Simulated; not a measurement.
# Simulated STM of Rh(331), part 3 of 3

What would an STM show on Rh(331) at several biases?

Plane-wave DFT, PBE, built-in PAW (the session's first sound run).

So far, work function, upper face (eV): step 2 (relaxation) 4.77; step 3 (images and spectra) 4.78.

## (4) A changed input

Level of this step: plane-wave DFT, PBE, built-in PAW; Tersoff-Hamann images.

A run with a changed input: it repeats the earlier run that gave the images with kpoints.mp_grid.grid from [22, 10, 1] to [6, 3, 1]; its output block differs too.

input.yaml reads:

```yaml
crystal:
  lattice:
    - [2.68700577, -1.1e-09, 0.0]
    - [-1.3435028825, 5.8561933006, 0.0]
    - [0.0, 0.0, 25.7177978871]
  atoms:
    - { symbol: Rh, position: [0.05263158, 0.10526316, 0.330510413] }
    - { symbol: Rh, position: [0.736842105, 0.47368421, 0.3644083304] }
    - { symbol: Rh, position: [0.42105263, 0.84210526, 0.3983062478] }
    - { symbol: Rh, position: [0.1074850171, 0.214441343, 0.4314794568] }
    - { symbol: Rh, position: [0.7924886958, 0.5849188069, 0.4667119112] }
    - { symbol: Rh, position: [0.4754198638, 0.9507195092, 0.5005817692] }
    - { symbol: Rh, position: [0.1574427674, 0.3147101126, 0.5338830796] }
    - { symbol: Rh, position: [0.8427861592, 0.6858449305, 0.5684393898] }
    - { symbol: Rh, position: [0.5306690763, 0.0610969401, 0.6044904082] }
    - { symbol: Rh, position: [0.2128505037, 0.4253326232, 0.6361489987] }
    - { symbol: Rh, position: [0.8945554473, 0.7885684307, 0.6672824904] }
kpoints:
  mp_grid: { grid: [6, 3, 1] }
hamiltonian:
  xc: pbe
scf:
  occupations: { method: fermi_dirac, width: 0.05 }
  convergence: { dr2_threshold: 1.0e-09 }
  n_extra_bands: 23
efield:
  axis: 3
  dipole_correction: true
  ramp_position: 0.97
  ramp_width: 0.06
output:
  band_densities: [{ e_range: [-0.5, 0] }, { e_range: [0, 0.5] }]
  write_potential: true
  write_density: true
  volumetric_format: npy
```

Launch:

```bash
dft run input.yaml --threads 4 --pin off --max-ram 6144MiB --backend cpu --events-out ev --progress --plain --runs-dir out
```

Numbers of over 12 decimals in the logs are rounded to 6 here.

What it wrote:

```text
[...]
Crystal: 11 atoms, lattice volume = 404.686 Å³
Basis set: ecut = 420 eV, 7947 PW (Γ)
Bands: 117, of which v1, the nominal top of the filled ones, is band 94 counted from 1 (93 counted from 0)
Symmetry: 1 space group operations
[...]
k-points: 10 of 18 (time reversal used)
[...]
SCF iter   1: F=—  HF=-70427.041041 eV  |F-HF|=—  |Δ(HF+E_count)|=         —  Δρ=7.18e-3  dr2=2.53e-1  ethr=1.77e-3  p=-0.005 e·Å  D=-2.07e-3 V/Å  ΔV_dip=0.05 eV  dr2_dipole=4.15e-6  V_vac-E_F(+/−)=4.61/4.55 eV  ⟨swp⟩=8.0  Hψ=5368  notcnv=0  defer=31
[...]
SCF iter  11: F=-70427.030599 eV  HF=-70427.030599 eV  |F-HF|=2.91e-11  |Δ(HF+E_count)|=   1.12e-9  Δρ=1.87e-7  dr2=1.62e-10  ethr=1.00e-12  p=-0.000 e·Å  D=-2.02e-4 V/Å  ΔV_dip=0.01 eV  dr2_dipole=1.67e-12  V_vac-E_F(+/−)=4.77/4.76 eV  ⟨swp⟩=2.8  Hψ=2378  notcnv=0
SCF 1 converged in 11 iterations: F = -70427.030599 eV  dr2 = 1.62e-10
[...]
SCF converged after 11 iterations
Free energy (F): -70427.030599 eV
[...]
Internal energy: -70426.885325 eV  (E = F + TS)
E sigma→0 (E₀):  -70426.957962 eV
Entropy (-TS):   -0.145274 eV (-13.207 meV/atom)
Fermi energy:    5.362661 eV
Dipole field:    D = -0.000201 V/Å  (p = -0.000449 e·Å, saw-weighted, corrected)
Work function:   Φ+ = 4.7676 eV   Φ− = 4.7625 eV
[...]
--- Band table (eV; the first three rows and the last of 10) ---
  k-point 0: bands = [... 90 lower, 4.8495, 4.9896, 5.0224, 5.3529, 5.4177, 5.6053, 5.6313, 5.7303, ... 19 higher]
  k-point 1: bands = [... 90 lower, 4.7675, 4.7741, 5.0348, 5.1798, 5.3173, 5.3322, 5.4381, 5.6093, ... 19 higher]
  k-point 2: bands = [... 90 lower, 4.7170, 4.8316, 4.9366, 5.0516, 5.1853, 5.3655, 5.4040, 5.4808, ... 19 higher]
  k-point 9: bands = [... 90 lower, 5.6935, 5.7295, 5.9401, 5.9973, 6.0358, 6.1325, 6.1709, 6.2339, ... 19 higher]
--- Band densities, each state counted as filled ---
  window                                       electrons  max residual (eV)  cut levels
  e_range: [-0.5, 0]                            9.444444             2.0e-6           0
  e_range: [0, 0.5]                            10.111111             1.3e-4           0
```

Elapsed: 23 s, on 4 threads of Arm Neoverse V1, shared host; peak memory 1.3 GiB.

| quantity | this run | earlier run | difference |
| --- | --- | --- | --- |
| work function, upper face (eV) | 4.768 | 4.782 | -0.014 |
| dipole along the normal (e·Å) | -4.49e-4 | -5.53e-4 | 1.0e-4 |
| decay constant at -0.5 V (Å⁻¹) | 1.232 | 1.216 | 0.016 |
| corrugation at -0.5 V, setpoint from 3 Å (Å) | 0.9007 | 0.8341 | 0.067 |
| decay constant at +0.5 V (Å⁻¹) | 1.151 | 1.165 | -0.014 |
| corrugation at +0.5 V, setpoint from 3 Å (Å) | 1.253 | 0.9453 | 0.31 |

What moves beyond 0.01 in its unit (for the dipole 0.5 % and 5e-5 e·Å, for corrugations under 0.1 Å a tenth of their size): corrugation at +0.5 V, setpoint from 3 Å (+0.308 Å), corrugation at -0.5 V, setpoint from 3 Å (+0.0665 Å), dipole along the normal (+0.000104 e·Å), decay constant at -0.5 V (+0.0161 Å⁻¹) and work function, upper face (-0.0139 eV), among others.

The change shows in the results, which are not taken further.

## (5) Varying the input

Another changed input: it repeats the earlier run that gave the images with scf.occupations.method from fermi_dirac to cold and scf.occupations.width from 0.05 to 0.001; its output block differs too.

Edit input.yaml of step 4 so:

```diff
@@ -18,3 +18,3 @@
 kpoints:
-  mp_grid: { grid: [6, 3, 1] }
+  mp_grid: { grid: [22, 10, 1] }
 hamiltonian:
@@ -22,3 +22,3 @@
 scf:
-  occupations: { method: fermi_dirac, width: 0.05 }
+  occupations: { method: cold, width: 0.001 }
   convergence: { dr2_threshold: 1.0e-09 }
```

What it wrote:

```text
[...]
Crystal: 11 atoms, lattice volume = 404.686 Å³
Basis set: ecut = 420 eV, 7947 PW (Γ)
Bands: 117, of which v1, the nominal top of the filled ones, is band 94 counted from 1 (93 counted from 0)
Symmetry: 1 space group operations
[...]
k-points: 112 of 220 (time reversal used)
[...]
SCF iter   1: F=—  HF=-70427.070199 eV  |F-HF|=—  |Δ(HF+E_count)|=         —  Δρ=6.24e-3  dr2=3.62e-1  ethr=1.77e-3  p=-0.005 e·Å  D=-2.07e-3 V/Å  ΔV_dip=0.05 eV  dr2_dipole=1.06e-4  V_vac-E_F(+/−)=4.59/4.54 eV  ⟨swp⟩=8.3  Hψ=58248  notcnv=0  defer=962
[...]
SCF iter  19: F=-70427.059195 eV  HF=-70427.059195 eV  |F-HF|=2.62e-10  |Δ(HF+E_count)|=   1.43e-9  S|Δr|=    0.00e0  Δρ=1.74e-7  dr2=1.53e-10  ethr=1.00e-12  p=-0.001 e·Å  D=-2.38e-4 V/Å  ΔV_dip=0.01 eV  dr2_dipole=3.53e-12  V_vac-E_F(+/−)=4.79/4.79 eV  ⟨swp⟩=14.8  Hψ=47096  notcnv=0
SCF 1 converged in 19 iterations: F = -70427.059195 eV  dr2 = 1.53e-10
[...]
SCF converged after 19 iterations
Stability not checked: this state was not tested for a lower state beside it, because cold or Methfessel-Paxton smearing, or corrected tetrahedra, fill the levels in a way that the test cannot read (fill_not_monotonic; see scf.lower_state_search)
Free energy (F): -70427.059195 eV
[...]
Internal energy: -70427.059195 eV  (E = F + TS)
E sigma→0 (E₀):  -70427.059195 eV
Fermi energy:    5.356989 eV
Dipole field:    D = -0.000240 V/Å  (p = -0.000537 e·Å, saw-weighted, corrected)
Work function:   Φ+ = 4.7918 eV   Φ− = 4.7857 eV
[...]
--- Band table (eV; the first three rows and the last of 112) ---
  k-point 0: bands = [... 90 lower, 4.8378, 4.9540, 4.9923, 5.3391, 5.3900, 5.5718, 5.6161, 5.7056, ... 19 higher]
  k-point 1: bands = [... 90 lower, 4.8597, 4.9768, 5.1051, 5.2152, 5.2900, 5.3907, 5.5499, 5.7172, ... 19 higher]
  k-point 2: bands = [... 90 lower, 4.8997, 4.9068, 5.0756, 5.1938, 5.2223, 5.3704, 5.4731, 5.4788, ... 19 higher]
  k-point 111: bands = [... 90 lower, 5.7621, 5.8695, 5.9131, 5.9767, 6.0443, 6.0917, 6.1445, 6.2044, ... 19 higher]
--- Band densities, each state counted as filled ---
  window                                       electrons  max residual (eV)  cut levels
  e_range: [-0.5, 0]                            9.081818             3.4e-6           0
  e_range: [0, 0.5]                            10.063636             4.9e-4           0
```

Run time: 5.4 min. Hardware: 4 threads; peak memory 5 GiB.

Numbers from this step:

```yaml
work_function_upper_face: 4.792 eV
dipole_along_the_normal: -5.37e-4 e·Å
decay_constant_at_minus_0p5_v: 1.218 Å⁻¹
decay_constant_at_plus_0p5_v: 1.166 Å⁻¹
```

Tip height over the top atom over a1 and a2. Constant current at the density 1.329e-04 e/Å^3, sample bias -0.5 V.

Ten even steps from '_' (2.45 Å) to '@' (3.28 Å):
```
####################################
%%%%%%%%%%%%%%%%%%%%%%%%%%%%%%%%%%%%
@@@@@@@@@@%%%%%%%%%%%%%%@@@@@@@@@@@@
@@@@@@@@@@@@@@@@@@@@@@@@@@@@@@@@@@@@
@@@@@@@@@@@@@@@@@@@@@@@@@@@@@@@@@@@@
@@@@@@@@@@@@@@@@@@@@@@@@@@@@@@@@@@@@
@@@@@@@@@@@@@@@@@@@@@@@@@@@@@@@@@@@@
@@%%%%%%%%%%%%%%%%%%%%%%@@@@@@@@@@@@
%%%%################%%%%%%%%%%%%%%%%
####**************##################
**++++++++++++++++++****************
====================================
------------------------------------
::::::::::::::::::::::::::::::::::::
....................................
____________________________________
____________________________________
____________________________________
................______________......
::::::::::::::::::::::::::::::::::::
==========--------------------======
++++++++++++++++++++++++++++++++++++
######****************************##
```
Columns: a1 from 0 to 0.944; rows upwards: a2 from 0 to 0.978.

Tip height over the top atom over a1 and a2. Constant current at the density 1.216e-04 e/Å^3, sample bias +0.5 V.

Ten even steps from '0' (2.36 Å) to '9' (3.30 Å):
```
887777777777777778
888888888888888888
999998888888999999
999999999999999999
999999999999999999
999999999999999999
999998888999999999
888888888888899999
887777777788888888
776666666777777777
655555555566666666
444444444444455444
333333333333333333
222222222222222222
111111111111111111
001110000000000000
000000000000000000
011100000000000000
112111111111111111
333333222222222333
444444444444444444
666665555555556666
777777666666677777
```
Columns: a1 from 0 to 0.944; rows upwards: a2 from 0 to 0.978.

| quantity | this run | earlier run | difference |
| --- | --- | --- | --- |
| work function, upper face (eV) | 4.792 | 4.782 | 0.010 |
| dipole along the normal (e·Å) | -5.37e-4 | -5.53e-4 | 1.6e-5 |
| decay constant at -0.5 V (Å⁻¹) | 1.218 | 1.216 | 0.0019 |
| corrugation at -0.5 V, setpoint from 3 Å (Å) | 0.8355 | 0.8341 | 0.0013 |
| decay constant at +0.5 V (Å⁻¹) | 1.166 | 1.165 | 7.8e-4 |
| corrugation at +0.5 V, setpoint from 3 Å (Å) | 0.9442 | 0.9453 | -0.0011 |

What moves beyond 0.01 in its unit (for the dipole 0.5 % and 5e-5 e·Å, for corrugations under 0.1 Å a tenth of their size): work function, upper face (+0.0102 eV).

## (6) Results

* work function: 4.78 eV
* filled states, sample bias -0.1 V, setpoint the mean density at 3 Å: corrugation 0.89 Å, highest over Rh
* filled states, sample bias -0.1 V, setpoint the mean density at 4.5 Å: corrugation 0.63 Å, highest over Rh
* filled states, sample bias -0.5 V, setpoint the mean density at 3 Å: corrugation 0.83 Å, highest over Rh
* filled states, sample bias -0.5 V, setpoint the mean density at 4.5 Å: corrugation 0.53 Å, highest over Rh
* filled states, sample bias -1 V, setpoint the mean density at 3 Å: corrugation 0.76 Å, highest over Rh
* filled states, sample bias -1 V, setpoint the mean density at 4.5 Å: corrugation 0.46 Å, highest over Rh
* empty states, sample bias +0.1 V, setpoint the mean density at 3 Å: corrugation 0.78 Å, highest over Rh
* empty states, sample bias +0.1 V, setpoint the mean density at 4.5 Å: corrugation 0.41 Å, highest over Rh
* empty states, sample bias +0.5 V, setpoint the mean density at 3 Å: corrugation 0.95 Å, highest over Rh
* empty states, sample bias +0.5 V, setpoint the mean density at 4.5 Å: corrugation 0.58 Å, highest over Rh
* empty states, sample bias +1 V, setpoint the mean density at 3 Å: corrugation 0.91 Å, highest over Rh
* empty states, sample bias +1 V, setpoint the mean density at 4.5 Å: corrugation 0.51 Å, highest over Rh

**Reading.** The bright spots lie over Rh in the filled states and over Rh in the empty states, with corrugations from 0.41 to 0.95 Å. Between 3 and 5 Å the density falls as exp(−2κz) with κ from 1.08 to 1.23 Å⁻¹, so the current drops by a factor of 8.7 to 12 per ångström. On this stepped face the corrugation is mostly the profile of the step. Windows of 0.1 eV or less hold few states of the mesh, so their images are sensitive to sampling. The Tersoff-Hamann model takes an s-wave tip and leaves out forces between tip and sample. The in-plane cell was held at the value typed in, not relaxed. Spin-orbit coupling is left out, which matters for the bands of elements this heavy.

[Logs are printed without paths, hosts, clocks, repeated set-up lines and the standing remarks that a program may print on its own settings, such as how far it seeks lower states.]

[Hosts, paths, dates, database ids (printed as entryN), source tags and the programs' standing remarks are cut or masked in the printed files.]
